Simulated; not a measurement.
# Co(0001) / 5 layers hBN / Co(0001) under bias, part 2 of 2

Wanted: I(V), the biased transmission and the potential profile of Co(0001) / 5 layers hBN / Co(0001).

unnamed code; plane-wave DFT, PBE+D3(BJ), PAW files, collinear spin; relaxation of a short slab with its lowest layers held (the session's first sound run).

So far. Step 2 (Relaxing the junction's middle): The largest force component on a free atom ends at 0.010 eV/Å, under the tolerance of 0.03, after 10 steps. Step 3 (The bias sweep): The biased cycles converged, and the potential of a lead differs from one period to the next by at most 22 meV, within some hundredths of an eV as wanted.

**5. The sweep with antiparallel moments**

The upper electrode's moments are turned round and all else is kept, so that majority electrons of one side must enter minority states of the other.

This step: plane-wave DFT, PBE, PAW files, collinear spin; density and current solved under bias between two reservoirs (Landauer), middle relaxed in a short slab, bulk layers laid on.

File input.yaml:

```yaml
crystal:
  lattice:
    - [2.5054, 0.0, 0.0]
    - [-1.2527, 2.1697400466, 0.0]
    - [0.0, 0.0, 77.8753828855]
  atoms:
    - { symbol: Co, position: [0.0, 0.0, 0.0898871985], spin: 2.0 }
    - { symbol: Co, position: [0.3333333333, 0.6666666667, 0.1161426071], spin: 2.0 }
    - { symbol: Co, position: [0.0, 0.0, 0.1423980158], spin: 2.0 }
    - { symbol: Co, position: [0.3333333333, 0.6666666667, 0.1686534244], spin: 2.0 }
    - { symbol: Co, position: [0.0, 0.0, 0.194908833], spin: 2.0 }
    - { symbol: Co, position: [0.3333333333, 0.6666666667, 0.2211642417], spin: 2.0 }
    - { symbol: Co, position: [0.0, 0.0, 0.2474196503], spin: 2.0 }
    - { symbol: Co, position: [0.3333333333, 0.6666666667, 0.2736750589], spin: 2.0 }
    - { symbol: Co, position: [0.0, 0.0, 0.2999304676], spin: 2.0 }
    - { symbol: Co, position: [0.3333333333, 0.6666666667, 0.3261858762], spin: 2.0 }
    - { symbol: Co, position: [0.0, 0.0, 0.3524412848], spin: 2.0 }
    - { symbol: Co, position: [0.3333333333, 0.6666666667, 0.3781303175], spin: 2.0 }
    - { symbol: Co, position: [0.0, 0.0, 0.4028491323], spin: 2.0 }
    - { symbol: "N", position: [0.0, 0.0, 0.4299700916] }
    - { symbol: B, position: [0.3333333333, 0.6666666667, 0.4283838135] }
    - { symbol: "N", position: [0.3333333333, 0.6666666667, 0.470495284] }
    - { symbol: B, position: [0.0, 0.0, 0.4704922522] }
    - { symbol: "N", position: [0.0, 0.0, 0.5128706678] }
    - { symbol: B, position: [0.3333333333, 0.6666666667, 0.5128697294] }
    - { symbol: "N", position: [0.3333333333, 0.6666666667, 0.5552171772] }
    - { symbol: B, position: [0.0, 0.0, 0.5552178498] }
    - { symbol: "N", position: [0.0, 0.0, 0.5957265438] }
    - { symbol: B, position: [0.3333333333, 0.6666666667, 0.5973163345] }
    - { symbol: Co, position: [0.0, 0.0, 0.6228648578], spin: -2.0 }
    - { symbol: Co, position: [0.3333333333, 0.6666666667, 0.6475587152], spin: -2.0 }
    - { symbol: Co, position: [0.0, 0.0, 0.6738141238], spin: -2.0 }
    - { symbol: Co, position: [0.3333333333, 0.6666666667, 0.7000695324], spin: -2.0 }
    - { symbol: Co, position: [0.0, 0.0, 0.7263249411], spin: -2.0 }
    - { symbol: Co, position: [0.3333333333, 0.6666666667, 0.7525803497], spin: -2.0 }
    - { symbol: Co, position: [0.0, 0.0, 0.7788357583], spin: -2.0 }
    - { symbol: Co, position: [0.3333333333, 0.6666666667, 0.805091167], spin: -2.0 }
    - { symbol: Co, position: [0.0, 0.0, 0.8313465756], spin: -2.0 }
    - { symbol: Co, position: [0.3333333333, 0.6666666667, 0.8576019842], spin: -2.0 }
    - { symbol: Co, position: [0.0, 0.0, 0.8838573929], spin: -2.0 }
    - { symbol: Co, position: [0.3333333333, 0.6666666667, 0.9101128015], spin: -2.0 }
magnetization:
  spin_polarized: true
kpoints:
  mp_grid: { grid: [9, 9, 1] }
hamiltonian:
  xc: pbe
scf:
  occupations: { method: fermi_dirac, width: 0.1 }
  max_iter: 80
output:
  current_voltage:
    leads: [[4, 6], [29, 31]]
    bias: [0.25, 0.5, 1.0]
    kmesh: [24, 24]
    de: 0.036
    electrode_ends: [12, 23]
  write_potential: true
  write_density: true
  volumetric_format: npy
```

On the command line:

```
$ dft run input.yaml --threads 4 --pin off --max-ram 15360MiB --backend cpu --events-out ev --progress --plain --runs-dir out
```

It took 50 min on 4 threads of Arm Neoverse V1, shared host; peak memory 4.9 GiB; 3.1 h of CPU time.

This step gave:

```
magnetization                             : 1.594 μB
conductance at 0 V                        : 5.74e8 S/m²
conductance at 0 V per cell               : 4.03e-7 G₀
current at 0.25 V                         : 8.22e-12 A
current at 0.5 V                          : 1.71e-11 A
current at 1 V                            : 4.78e-11 A
I/V at the lowest positive bias, per cell : 4.24e-7 G₀
```

Cell area 5.436 Å². Table of current through one cell by bias:

```
bias (V)  I (pA)  current ampere up (pA)  current_ampere down (pA)
   0.000       0                       0                         0
   0.250    8.22                    4.66                      3.55
   0.500    17.1                    11.7                      5.37
   1.000    47.8                    36.0                      11.8
```

Curves for up to five of the biases; the window between the two Fermi levels is ±V/2. Table of transmission per spin, zone mean, spin up by energy, zero at the mean Fermi level; read off at these points:

```
energy (eV)     0 V  0.25 V   0.5 V     1 V
     -0.792       -       -       -  2.8e-7
     -0.684       -       -       -  2.1e-7
     -0.576       -       -       -  1.5e-7
     -0.468       -       -  4.0e-7  3.1e-7
     -0.324       -  4.3e-7  4.4e-7  4.5e-7
     -0.216  4.3e-7  4.3e-7  3.9e-7  5.3e-7
     -0.108  4.5e-7  4.0e-7  4.9e-7  6.8e-7
     -0.072  4.8e-7  4.2e-7  4.8e-7  7.1e-7
      0.000  4.2e-7  4.8e-7  5.5e-7  8.8e-7
      0.108  4.7e-7  5.5e-7  7.4e-7  1.0e-6
      0.216  5.5e-7  7.3e-7  9.0e-7  7.1e-7
      0.324       -  8.9e-7  1.2e-6  1.4e-6
      0.468       -       -  7.5e-7  4.0e-6
      0.576       -       -       -  2.3e-6
      0.684       -       -       -  2.5e-6
      0.792       -       -       -  2.8e-6
```

Curves for up to five of the biases; the window between the two Fermi levels is ±V/2. Transmission per spin, zone mean, spin down against energy, zero at the mean Fermi level; read off at these points:

```
energy (eV)     0 V  0.25 V   0.5 V     1 V
     -0.792       -       -       -  3.9e-7
     -0.720       -       -       -  4.3e-7
     -0.648       -       -       -  4.0e-7
     -0.612       -       -       -  3.7e-7
     -0.540       -       -  5.9e-7  3.3e-7
     -0.468       -       -  3.0e-7  4.6e-7
     -0.396       -  1.1e-7  2.4e-7  3.9e-7
     -0.360       -  4.1e-8  2.2e-7  4.0e-7
     -0.288  2.4e-7  1.6e-7  1.2e-7  5.5e-7
     -0.216  4.7e-7  9.4e-8  7.5e-8  2.8e-7
     -0.144  3.6e-7  2.7e-7  1.6e-7  2.2e-7
     -0.108  3.5e-7  3.5e-7  1.0e-7  2.4e-7
     -0.036  3.7e-7  3.8e-7  2.4e-7  1.3e-7
      0.000  3.6e-7  3.7e-7  3.5e-7  7.9e-8
      0.036  3.8e-7  3.5e-7  4.4e-7  9.5e-8
      0.108  4.5e-7  3.6e-7  3.7e-7  1.7e-7
      0.144  5.1e-7  3.8e-7  3.7e-7  1.2e-7
      0.216  5.6e-7  4.4e-7  3.9e-7  2.6e-7
      0.288  7.0e-7  5.9e-7  4.1e-7  3.8e-7
      0.360       -  6.1e-7  4.8e-7  3.6e-7
      0.396       -  6.8e-7  5.4e-7  3.9e-7
      0.468       -       -  5.9e-7  4.1e-7
      0.540       -       -  7.4e-7  4.4e-7
      0.612       -       -       -  5.2e-7
      0.648       -       -       -  6.0e-7
      0.720       -       -       -  6.3e-7
      0.792       -       -       -  7.6e-7
```

Table of open channels of the leads at 0 V, zone mean by energy, zero at the Fermi level:

```
energy (eV)  channels left up  channels_left down  channels right up  channels_right down
     -0.288             0.531                1.23               1.23                0.531
     -0.252             0.531                1.26               1.26                0.531
     -0.216             0.573                1.27               1.27                0.531
     -0.180             0.594                1.27               1.27                0.594
     -0.144             0.562                1.29               1.29                0.562
     -0.108             0.583                1.28               1.28                0.583
     -0.072             0.583                1.23               1.23                0.583
     -0.036             0.583                1.30               1.30                0.583
      0.000             0.583                1.26               1.26                0.583
      0.036             0.583                1.32               1.32                0.583
      0.072             0.573                1.27               1.27                0.573
      0.108             0.573                1.31               1.31                0.573
      0.144             0.562                1.31               1.31                0.562
      0.180             0.542                1.24               1.24                0.542
      0.216             0.562                1.24               1.24                0.562
      0.252             0.604                1.24               1.24                0.604
      0.288             0.604                1.20               1.20                0.604
```

The Hartree potential energy less that at 0 V, planar mean by z:

```
z (Å)  0.25 V (eV)  0.5 V (eV)  1 V (eV)
  0.0     -0.00317    -0.00581   -0.0146
  2.5       0.0560       0.113     0.225
  5.0        0.111       0.223     0.448
  7.5        0.122       0.243     0.487
 10.0        0.122       0.243     0.487
 12.5        0.122       0.243     0.487
 15.0        0.122       0.243     0.487
 17.5        0.122       0.243     0.486
 20.0        0.122       0.243     0.487
 22.5        0.122       0.243     0.487
 25.0        0.122       0.243     0.487
 27.5        0.122       0.243     0.487
 30.0        0.122       0.243     0.486
 32.5        0.118       0.236     0.473
 35.0       0.0866       0.173     0.348
 37.5       0.0495      0.0991     0.199
 40.0     -0.00375    -0.00744   -0.0141
 42.5      -0.0580      -0.116    -0.231
 45.0      -0.0971      -0.194    -0.388
 47.5       -0.125      -0.251    -0.501
 50.0       -0.128      -0.256    -0.512
 52.5       -0.128      -0.257    -0.513
 55.0       -0.128      -0.257    -0.513
 57.5       -0.128      -0.256    -0.511
 60.0       -0.128      -0.255    -0.510
 62.5       -0.128      -0.256    -0.512
 65.0       -0.128      -0.257    -0.513
 67.5       -0.129      -0.257    -0.513
 70.0       -0.128      -0.256    -0.510
 72.5       -0.124      -0.247    -0.500
 75.0      -0.0706      -0.141    -0.289
 77.5      -0.0120     -0.0235   -0.0505
```

The conductance at 0 V is 5.7e8 S/m², 45 % under the 1.0e9 S/m² of the last finished run.

**6. Differences of the sweep**

This step: plane-wave DFT, PBE, PAW files, collinear spin; density and current solved under bias between two reservoirs (Landauer), differences of the sweep.

Table of dI/dV by differences by bias:

```
bias (V)  dI/dV by differences (G0 a cell)
   0.125                            4.2e-7
   0.375                            4.6e-7
   0.750                            7.9e-7
```

**7. Magnetoresistance at zero bias**

This step: plane-wave DFT, PBE, PAW files, collinear spin; density and current solved under bias between two reservoirs (Landauer), middle relaxed in a short slab, bulk layers laid on; (parallel - antiparallel) / antiparallel.

Numbers from this step:

| Quantity | Value |
| --- | --- |
| parallel | 1.04e9 |
| antiparallel | 5.74e8 |
| tunnel magnetoresistance | 80.21 % |

The parallel state passes 1.80 times what the antiparallel one does.

**8. Magnetoresistance at 0.5 V**

This step gave:

```yaml
parallel: 2.68e-11
antiparallel: 1.71e-11
tunnel_magnetoresistance: 56.36 %
```

The parallel state passes 1.56 times what the antiparallel one does.

**9. Magnetoresistance at 1 V**

This step gave:

```yaml
parallel: 5.16e-11
antiparallel: 4.78e-11
tunnel_magnetoresistance: 7.915 %
```

The parallel state passes 1.08 times what the antiparallel one does.

**10. Summary of results**

| Item | Value |
| --- | --- |
| conductance at 0 V, parallel moments | 1.0e9 S/m² |
| current density at 0.25 V, parallel moments | 2.53e8 A/m² |
| current density at 0.5 V, parallel moments | 4.92e8 A/m² |
| current density at 1 V, parallel moments | 9.49e8 A/m² |
| voltage drop at 1 V, parallel moments | 0.998 V |
| tunnel magnetoresistance (at zero bias) | 80.2 % |
| tunnel magnetoresistance (of the current at 0.5 V) | 56.4 % |
| tunnel magnetoresistance (of the current at 1 V) | 7.92 % |

In words: With parallel moments the junction passes 9.5e8 A/m² at 1 V and has a conductance of 1.0e9 S/m² at 0 V; the magnetoresistance at zero bias is 80 %. With 7.3e-7 G0 per surface cell the junction is in the tunnelling regime. 99.8 % of the bias falls between the cuts in the two leads at 1 V, the rest at the reservoirs. I/V changes by a factor of 0.94 from 0.25 to 1 V: the curve is close to ohmic. The program's estimate of what unresolved edges and levels may hide is 30 times the current at worst; it passes a fifth at 0.25, 0.5 and 1 V, so those currents, and ratios taken from them, are uncertain by as much. On every other k-point the current of the parallel run differs by up to 1.4 % (at 0.5 V), a sign, though no proof, that the mesh serves. On every other k-point the current of the antiparallel run differs by up to 2.9 % (at 0.25 V), a sign, though no proof, that the mesh serves. There the estimate for unresolved edges and levels reaches 4.2 times the current. The magnetoresistance goes from 80 % at zero bias to 7.9 % at the largest bias. Spin flips, magnons and disorder, which lower it in experiments, are absent. A semilocal functional makes the barrier's gap too small, which is expected to leave the current too high. One magnetic start was tried for each arrangement, and the two spins conduct in parallel without mixing. The hBN is strained by 0.056 % in plane.

[Logs are printed without paths, hosts, clocks, repeated set-up lines and the standing remarks that a program may print on its own settings, such as how far it seeks lower states.]

[Hosts, paths, dates, database ids (printed as entryN), source tags and the programs' standing remarks are cut or masked in the printed files.]
